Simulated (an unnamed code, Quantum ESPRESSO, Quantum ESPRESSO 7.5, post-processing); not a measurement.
## 1T-SnSTe, 1 layer in a field-effect set-up

Aim: where the induced charge goes and how the bands change when 1T-SnSTe, 1 layer is doped by a gate.

Calculated with Quantum ESPRESSO 7.5; plane-wave DFT, PBE, GBRV ultrasoft pseudopotentials (geometry by the unnamed code with PAW datasets; geometry under PBE).

Report form: the programs' logs are mostly left out.

**1. The starting structure**

The cell holds 3 atoms: 1 Te, 1 Sn and 1 S. Its edges and angles: a = 3.742 Å, b = 3.742 Å, c = 24.431 Å, α = 90.0°, β = 90.0°, γ = 120.0°. It derives from SnSTe. Vacuum lies along c.

This sheet is a model structure: its symmetry is held, and its stability is not tested here.

**2. Geometry from the unnamed code**

The geometry comes first, from a plane-wave PAW code, so that the later runs on this slab share one structure.

input.yaml reads:

```yaml
crystal:
  lattice:
    - [3.7422765, 0.0, 0.0]
    - [-1.87113825, 3.240906517, 0.0]
    - [0.0, 0.0, 24.4305228475]
  atoms:
    - { symbol: Te, position: [0.6666666667, 0.3333333333, 0.45025643] }
    - { symbol: Sn, position: [0.0, 0.0, 0.513132516] }
    - { symbol: S, position: [0.3333333333, 0.6666666667, 0.54974357] }
kpoints:
  mp_grid: { grid: [12, 12, 1] }
hamiltonian:
  xc: pbe
scf:
  occupations: { method: fermi_dirac, width: 0.05 }
  convergence: { dr2_threshold: 1.0e-08 }
efield:
  axis: 3
  dipole_correction: true
  ramp_position: 0.97
  ramp_width: 0.04
relax:
  f_tol: 0.01
  cell: { fix: [c, alpha, beta] }
output:
  write_potential: true
  write_density: true
  volumetric_format: npy
```

Launch:

```console
$ dft run input.yaml --threads 4 --pin off --max-ram 8192MiB --backend cpu --events-out ev --progress --plain --runs-dir out
```

Wall time 31 s (4 threads of Arm Neoverse V1, shared host); peak memory 0.65 GiB.

Relaxation path:

```
step  energy less that of the first step (eV)  largest force component (eV/Å)  pressure (GPa)  volume (Å³)
   1                                   0.0000                          5.6601            8.21       296.30
   2                                  -1.8211                          3.6461            3.88       303.98
   3                                  -2.5812                          1.2196            1.68       305.40
   4                                  -2.6953                          0.4573           -0.12       309.02
   5                                  -2.7254                          0.1476            0.39       310.52
   6                                  -2.7405                          0.0681            0.07       319.56
   7                                  -2.7409                          0.0271            0.02       321.04
   8                                  -2.7409                          0.0045            0.00       321.22
  9*                                  -2.7425                          0.0046           -0.01       321.22
```

Relaxation steps marked * repeat the geometry before them on a plane-wave basis chosen anew for their cell, so energy and pressure can jump there.

Forces are held to the 6 operations that the run works with; a distortion that breaks them can't arise in this run.

```
cell as run  before  after  change
      a (Å)   3.742  3.896  +4.1 %
      b (Å)   3.742  3.896  +4.1 %
```

The atoms that moved most (Å, along periodic axes as changes of fractional coordinates times the final cell, across vacuum about the mean position):

```
atom     dx     dy      dz  length
  S3  0.000  0.000   0.470   0.470
 Te1  0.000  0.000  -0.414   0.414
 Sn2  0.000  0.000  -0.057   0.057
```

The relaxed structure:

```xyz
3
Lattice="3.8964 0.0000 0.0000 -1.9482 3.3744 0.0000 0.0000 0.0000 24.4305" Properties=species:S:1:pos:R:3
Te    1.9482    1.1248   10.5861
Sn    0.0000    0.0000   12.4796
S     0.0000    2.2496   13.9010
```

This step gave:

- free energy: -13906.6736 eV
- energy at zero smearing: -13906.6690 eV
- smearing term TS: 0.009209 eV
- Fermi energy: -1.769 eV
- symmetry operations: 6
- work function of the upper face: 5.573 eV
- work function of the lower face: 4.869 eV
- dipole along the normal: -0.05113 e·Å

**3. Ground state: neutral sheet, no gate**

The neutral sheet is the reference for densities and bands.

Level of this step: plane-wave DFT, PBE, GBRV ultrasoft pseudopotentials (Quantum ESPRESSO 7.5).

g0.in reads:

```
&control
  prefix = 'g0'
  outdir = './out'
  pseudo_dir = './pseudo'
  calculation = 'scf'
  tprnfor = .true.
  tefield = .true.
  dipfield = .true.
/
&system
  ibrav = 0
  nat = 3
  ntyp = 3
  ecutwfc = 40
  ecutrho = 200
  occupations = 'smearing'
  smearing = 'fd'
  degauss = 0.004
  edir = 3
  emaxpos = 0.225408
  eopreg = 0.01
  eamp = 0.0
  nbnd = 19
/
&electrons
  conv_thr = 1e-07
  mixing_beta = 0.4
  electron_maxstep = 120
  mixing_mode = 'local-TF'
/
ATOMIC_SPECIES
  Te  127.6000  te_pbe_v1.uspp.F.UPF
  Sn  118.7100  sn_pbe_v1.4.uspp.F.UPF
  S   32.0600  s_pbe_v1.4.uspp.F.UPF
CELL_PARAMETERS angstrom
  3.89644079418084 0.00000000000000 0.00000000000000
  -1.94822039709042 3.37441671210262 0.00000000000000
  0.00000000000000 0.00000000000000 24.43052284750000
ATOMIC_POSITIONS crystal
  Te  0.666666666667 0.333333333333 0.433313030586
  Sn  -0.000000000000 -0.000000000000 0.510818824891
  S   0.333333333333 0.666666666667 0.569000660523
K_POINTS automatic
  12 12 1 0 0 0
```

Launch:

```console
$ OMP_NUM_THREADS=1 mpirun -n 4 pw.x -nk 4 -in g0.in > g0.out
```

This step gave:

* free energy: -2855.3978 eV
* energy at zero smearing: -2855.3922 eV
* Fermi energy: -2.226 eV
* dipole along the normal: -0.05130 e·Å
* valence top, on the run's zero: -2.005 eV
* conduction bottom, on the run's zero: -2.475 eV

By band count these two levels touch or overlap: there is no gap, and they are no band edges.

The run needed 15 iterations to bring the estimated error under 1e-07 Ry.

**4. Density by pp.x**

The density shows how far the electrons spill into the vacuum.

g0.rho.in reads:

```
&inputpp
  prefix = 'g0'
  outdir = './out'
  filplot = 'g0.rho.dat'
  plot_num = 0
/
```

Launch:

```console
$ OMP_NUM_THREADS=1 mpirun -n 4 pp.x -in g0.rho.in > g0.rho.out
```

Read from the output:

| Item | Value |
| --- | --- |
| electrons by integration | 26.00 e |

Mean over planes. The valence density, planar mean by z:

z (Å), valence density, planar mean (e/Å³) and a bar:
```
        6      0.000 
        7      0.000 
        8      0.002 
        9      0.028 ##
       10      0.189 ###########
       11      0.236 ##############
       12      0.504 ##############################
       13      0.507 ##############################
       14      0.300 ##################
       15      0.063 ####
       16      0.003 
       17      0.000 
       18      0.000
```

Valence density in the ca plane at fractional y = 0.333, with atoms of Te within 0.2 Å of it. It is the smooth field of the valence electrons, not physical close to the nuclei.

Values in e/Å³, 6 rows by 16 columns, each cell a mean:
```
0.00 0.00 0.00 0.00 0.00 0.05 0.32 0.44 0.24 0.11 0.09 0.03 0.00 0.00 0.00 0.00
0.00 0.00 0.00 0.00 0.00 0.09 0.37 0.27 0.30 0.05 0.03 0.01 0.00 0.00 0.00 0.00
0.00 0.00 0.00 0.00 0.00 0.08 0.39 0.33 0.29 0.06 0.03 0.01 0.00 0.00 0.00 0.00
0.00 0.00 0.00 0.00 0.00 0.03 0.23 0.37 0.22 0.15 0.14 0.05 0.00 0.00 0.00 0.00
0.00 0.00 0.00 0.00 0.00 0.01 0.06 0.12 0.19 0.32 0.33 0.10 0.01 0.00 0.00 0.00
0.00 0.00 0.00 0.00 0.00 0.01 0.09 0.17 0.19 0.27 0.27 0.08 0.01 0.00 0.00 0.00
```
Columns run along c (16.0 Å, from fractional 0.14 to 0.80 of the cell), rows up along a (3.9 Å). Atoms in or near the plane, at fractional coordinates: Te at (0.43, 0.67).

**5. Potential by pp.x**

The neutral sheet's potential is written as the reference.

g0.pot.in reads:

```
&inputpp
  prefix = 'g0'
  outdir = './out'
  filplot = 'g0.pot.dat'
  plot_num = 11
/
```

Launch:

```console
$ OMP_NUM_THREADS=1 mpirun -n 4 pp.x -in g0.pot.in > g0.pot.out
```

**6. Bands along a path: neutral sheet, no gate**

The density is frozen and the levels are solved along a path.

g0.bands.in is the input of step 3 with these lines changed:

```diff
@@ -1,7 +1,6 @@
 &control
-  prefix = 'g0'
+  prefix = 'g0.bands'
   outdir = './out'
   pseudo_dir = './pseudo'
-  calculation = 'scf'
-  tprnfor = .true.
+  calculation = 'bands'
   tefield = .true.
@@ -42,3 +41,7 @@
   S   0.333333333333 0.666666666667 0.569000660523
-K_POINTS automatic
-  12 12 1 0 0 0
+K_POINTS crystal_b
+4
+  0.0000000000 0.0000000000 0.0000000000 14
+  0.5000000000 0.0000000000 0.0000000000 14
+  0.3333333333 0.3333333333 0.0000000000 14
+  0.0000000000 0.0000000000 0.0000000000 1
```

Launch:

```console
$ cp -r out/g0.save out/g0.bands.save
$ cp out/g0.xml out/g0.bands.xml
$ OMP_NUM_THREADS=1 mpirun -n 4 pw.x -nk 4 -in g0.bands.in > g0.bands.out
```

Numbers from this step:

| Item | Value |
| --- | --- |
| valence top, on the run's zero | -1.996 eV |
| conduction bottom, on the run's zero | -2.468 eV |

Band numbers count within the set of bands kept for display. The electronic bands at the labelled points (eV, zero at the Fermi level; # counts the bands kept):

```
  point     #3     #4     #5     #6     #7    #8    #9   #10
      Γ  -1.86  -1.86   0.23   0.23   0.45  2.95  3.66  3.66
halfway  -2.51  -2.40  -1.58  -0.29   0.84  3.12  4.47  4.50
      M  -3.02  -2.94  -1.46  -0.68  -0.24  3.23  4.10  4.56
halfway  -3.77  -3.09  -1.57  -1.36   0.48  4.01  4.20  4.38
      K  -3.97  -3.86  -1.77  -1.34   0.65  3.82  4.45  4.99
halfway  -3.43  -2.19  -1.62  -0.92   1.16  3.74  3.83  4.73
      Γ  -1.86  -1.86   0.23   0.23   0.45  2.95  3.66  3.66
```

By band count these two levels touch or overlap: there is no gap, and they are no band edges.

**7. Ground state: charge -0.0243 e against a gate**

gate = .true. adds a charged plate at zgate that balances tot_charge; a barrier (block_1 to block_2, block_height) keeps the electrons off it, and dipfield leaves the far side free of field. Negative tot_charge adds electrons. The total energies that the log prints beside a gate are not used here.

g1.in is the input of step 3 with these lines changed:

```diff
@@ -1,3 +1,3 @@
 &control
-  prefix = 'g0'
+  prefix = 'g1'
   outdir = './out'
@@ -8,2 +8,3 @@
   dipfield = .true.
+  gate = .true.
 /
@@ -22,2 +23,8 @@
   eamp = 0.0
+  zgate = 0.237408
+  block = .true.
+  block_1 = 0.155543
+  block_2 = 0.319273
+  block_height = 2.0
+  tot_charge = -0.0243
   nbnd = 19
@@ -29,2 +36,3 @@
   mixing_mode = 'local-TF'
+  startingpot = 'file'
 /
```

Launch:

```console
$ cp -r out/g0.save out/g1.save
$ OMP_NUM_THREADS=1 mpirun -n 4 pw.x -nk 4 -in g1.in > g1.out
```

Numbers from this step:

| Property | Result |
| --- | --- |
| Fermi energy | -2.079 eV |

The run needed 12 iterations to bring the estimated error under 1e-07 Ry.

**8. Valence density**

g1.rho.in reads:

```
&inputpp
  prefix = 'g1'
  outdir = './out'
  filplot = 'g1.rho.dat'
  plot_num = 0
/
```

Launch:

```console
$ OMP_NUM_THREADS=1 mpirun -n 4 pp.x -in g1.rho.in > g1.rho.out
```

This step gave:

| Quantity | Value |
| --- | --- |
| electrons by integration | 26.02 e |

The density integrates to 26.024 electrons, as the 26.02 of the input ask.

**9. Potential by pp.x**

The potential should show the barrier, the kink at the plate, the step of the dipole correction and a flat far side.

g1.pot.in reads:

```
&inputpp
  prefix = 'g1'
  outdir = './out'
  filplot = 'g1.pot.dat'
  plot_num = 11
/
```

Launch:

```console
$ OMP_NUM_THREADS=1 mpirun -n 4 pp.x -in g1.pot.in > g1.pot.out
```

Electrostatic potential energy of an electron, with the sawtooth; zero at the Fermi level. Table of potential energy, planar mean by z:

```
z (Å)  potential energy, planar mean (eV)
  0.0                                5.56
  0.5                                5.56
  1.0                                5.56
  1.5                                5.56
  2.0                                5.56
  2.5                                5.56
  3.0                                5.56
  3.5                                5.56
  4.0                                26.7
  4.5                                32.8
  5.0                                32.8
  5.5                                32.6
  6.0                                30.7
  6.5                                30.9
  7.0                                31.0
  7.5                                30.4
  8.0                                4.14
  8.5                                4.22
  9.0                                3.93
  9.5                                2.15
 10.0                                6.98
 10.5                                18.4
 11.0                                11.2
 11.5                               -1.75
 12.0                               -7.22
 12.5                               -11.2
 13.0                               -7.42
 13.5                               -6.51
 14.0                               -7.69
 14.5                               0.118
 15.0                                4.36
 15.5                                5.31
 16.0                                5.50
 16.5                                5.55
 17.0                                5.56
 17.5                                5.56
 18.0                                5.56
 18.5                                5.56
 19.0                                5.56
 19.5                                5.56
 20.0                                5.56
 20.5                                5.56
 21.0                                5.56
 21.5                                5.56
 22.0                                5.56
 22.5                                5.56
 23.0                                5.56
 23.5                                5.56
 24.0                                5.56
```

**10. Induced charge**

Planar mean against z:

z (Å), planar mean (e/Å³) and a bar from the least value:
```
      4.5    0.00000 #####
      5.0    0.00000 #####
      5.5    0.00000 #####
      6.0   -0.00001 #####
      6.5   -0.00002 ####
      7.0   -0.00010 ###
      7.5   -0.00031 
      8.0   -0.00032 
      8.5    0.00005 ######
      9.0    0.00087 ##################
      9.5    0.00169 ##############################
     10.0    0.00121 #######################
     10.5    0.00059 ##############
     11.0    0.00018 ########
     11.5   -0.00002 #####
     12.0   -0.00013 ###
     12.5   -0.00003 ####
     13.0    0.00005 ######
     13.5    0.00002 #####
     14.0    0.00003 #####
     14.5   -0.00001 #####
     15.0   -0.00001 #####
     15.5    0.00000 #####
     16.0    0.00000 #####
     16.5    0.00000 #####
     17.0    0.00000 #####
```

Table of running integral, electrons below z by z:

```
z (Å)  running integral, electrons below z (e/Å²)
    5                                     -1.3e-7
    6                                     -2.4e-6
    7                                     -4.1e-5
    8                                     -3.3e-4
    9                                     -1.3e-4
   10                                     0.00133
   11                                     0.00188
   12                                     0.00186
   13                                     0.00182
   14                                     0.00185
   15                                     0.00185
   16                                     0.00185
   17                                     0.00185
   18                                     0.00185
   19                                     0.00185
   20                                     0.00185
   21                                     0.00185
   22                                     0.00185
   23                                     0.00185
   24                                     0.00185
```

**11. Self-consistent run: charge -0.0728 e against a gate**

g2.in is the input of step 7 with these lines changed:

```diff
@@ -1,3 +1,3 @@
 &control
-  prefix = 'g1'
+  prefix = 'g2'
   outdir = './out'
@@ -28,3 +28,3 @@
   block_height = 2.0
-  tot_charge = -0.0243
+  tot_charge = -0.0728
   nbnd = 19
```

Launch:

```console
$ cp -r out/g1.save out/g2.save
$ OMP_NUM_THREADS=1 mpirun -n 4 pw.x -nk 4 -in g2.in > g2.out
```

This step gave:

```
Fermi energy : -1.864 eV
```

**12. Density by pp.x**

g2.rho.in reads:

```
&inputpp
  prefix = 'g2'
  outdir = './out'
  filplot = 'g2.rho.dat'
  plot_num = 0
/
```

Launch:

```console
$ OMP_NUM_THREADS=1 mpirun -n 4 pp.x -in g2.rho.in > g2.rho.out
```

Numbers from this step:

| Quantity | Value |
| --- | --- |
| electrons by integration | 26.07 e |

**13. Electrostatic potential**

plot_num = 11 writes the bare and Hartree potential. It leaves out exchange and correlation, which fade slowly, so it flattens close to the surface.

g2.pot.in reads:

```
&inputpp
  prefix = 'g2'
  outdir = './out'
  filplot = 'g2.pot.dat'
  plot_num = 11
/
```

Launch:

```console
$ OMP_NUM_THREADS=1 mpirun -n 4 pp.x -in g2.pot.in > g2.pot.out
```

**14. Band structure: charge -0.0728 e against a gate**

g2.bands.in is the input of step 6 with these lines changed:

```diff
@@ -1,3 +1,3 @@
 &control
-  prefix = 'g0.bands'
+  prefix = 'g2.bands'
   outdir = './out'
@@ -7,2 +7,3 @@
   dipfield = .true.
+  gate = .true.
 /
@@ -21,2 +22,8 @@
   eamp = 0.0
+  zgate = 0.237408
+  block = .true.
+  block_1 = 0.155543
+  block_2 = 0.319273
+  block_height = 2.0
+  tot_charge = -0.0728
   nbnd = 19
```

Launch:

```console
$ cp -r out/g2.save out/g2.bands.save
$ cp out/g2.xml out/g2.bands.xml
$ OMP_NUM_THREADS=1 mpirun -n 4 pw.x -nk 4 -in g2.bands.in > g2.bands.out
```

Numbers from this step:

| Quantity | Value |
| --- | --- |
| valence top, on the run's zero | -1.698 eV |
| conduction bottom, on the run's zero | -2.189 eV |

Band numbers count within the set of bands kept for display. Electronic bands along the path, in eV, zero at the Fermi level; # counts the bands kept:

```
  point     #3     #4     #5     #6     #7    #8    #9   #10
      Γ  -1.89  -1.89   0.17   0.17   0.38  2.92  3.61  3.61
halfway  -2.55  -2.48  -1.69  -0.36   0.77  3.07  4.41  4.48
      M  -3.06  -3.02  -1.58  -0.75  -0.32  3.15  3.97  4.48
halfway  -3.82  -3.15  -1.65  -1.48   0.40  3.90  4.12  4.28
      K  -4.02  -3.92  -1.85  -1.47   0.56  3.69  4.36  4.89
halfway  -3.49  -2.25  -1.73  -1.00   1.09  3.68  3.81  4.67
      Γ  -1.89  -1.89   0.17   0.17   0.38  2.92  3.61  3.61
```

By band count these two levels touch or overlap: there is no gap, and they are no band edges.

(Part 1 of 2 ends here.)

[Logs are printed without paths, hosts, clocks, repeated set-up lines and the standing remarks that a program may print on its own settings, such as how far it seeks lower states.]

[Hosts, paths, dates, database ids (printed as entryN), source tags and the programs' standing remarks are cut or masked in the printed files.]

[Maps of the electrostatic potential energy from the unnamed code leave out the sawtooth potential of an applied field or a dipole correction, so their vacuum need not be flat; planar profiles and work functions include it.]
